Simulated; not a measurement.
Two G0W0 runs on GeH/GeH (chair bilayer).

The cell holds 8 atoms: 4 Ge and 4 H. Its edges and angles: a = 4.003 Å, b = 4.003 Å, c = 39.800 Å, α = 90.0°, β = 90.0°, γ = 120.0°. Regions: layer 1 (GeH), 4 atoms (2 Ge and 2 H); layer 2 (GeH), 4 atoms (2 Ge and 2 H). Vacuum lies along c.

```xyz
8
Lattice="4.0028 0.0000 0.0000 -2.0014 3.4665 0.0000 0.0000 0.0000 39.8000" Properties=species:S:1:pos:R:3
Ge    0.0000    2.3110   18.0333
Ge    2.0014    1.1555   17.3051
H     0.0000    2.3110   19.5761
H     2.0014    1.1555   15.7585
Ge    0.0000    2.3110   22.4947
Ge    0.0000    0.0000   21.7663
H     0.0000    2.3110   24.0415
H     0.0000    0.0000   20.2223
```

The structure was relaxed with PBEsol-D3(BJ). The runs that relaxed it are not among those shown.

The first (start PBEsol, 6×6×1 mesh, 511 empty bands, screening to 55 eV, PAW set soft_1 files; 4 threads of Arm Neoverse V1, shared host) gave, on its mesh: starting gap 1.08 eV, G0W0 gap 2.06 eV, mean of 1 + 4πα/V (set by the cell height) 4.26, 9.6 min.

The second gave: starting gap 1.08 eV, G0W0 gap 1.89 eV, mean of 1 + 4πα/V (set by the cell height) 4.43, 1.9 min.

Question: What was changed in the input? Choose among start, files, mesh, bands and cutoff, frequency model or another key.

Changed: empty bands from 511 to 206 and screening cutoff (eV) from 55.0 to 30. The starting gap stayed, which rules out the functional and points to the GW step. Other changes could give like numbers; this is the one that was made.

Limits: not at the basis limit; coarse mesh for a sheet; no spin-orbit coupling.

[Paths, hosts, dates, memory and timing lines, banners, echoed tables and standing remarks are left out of the program output.]

[Logs are printed without paths, hosts, clocks, repeated set-up lines and the standing remarks that a program may print on its own settings, such as how far it seeks lower states.]

[Runs of the session that timed out or met a known fault of the program may be left out.]

[Cells called generated may have been cut or substituted from an entry of the Crystallography Open Database or the Materials Project.]

[Hosts, paths, dates, database ids (printed as entryN), source tags and the programs' standing remarks are cut or masked in the printed files.]
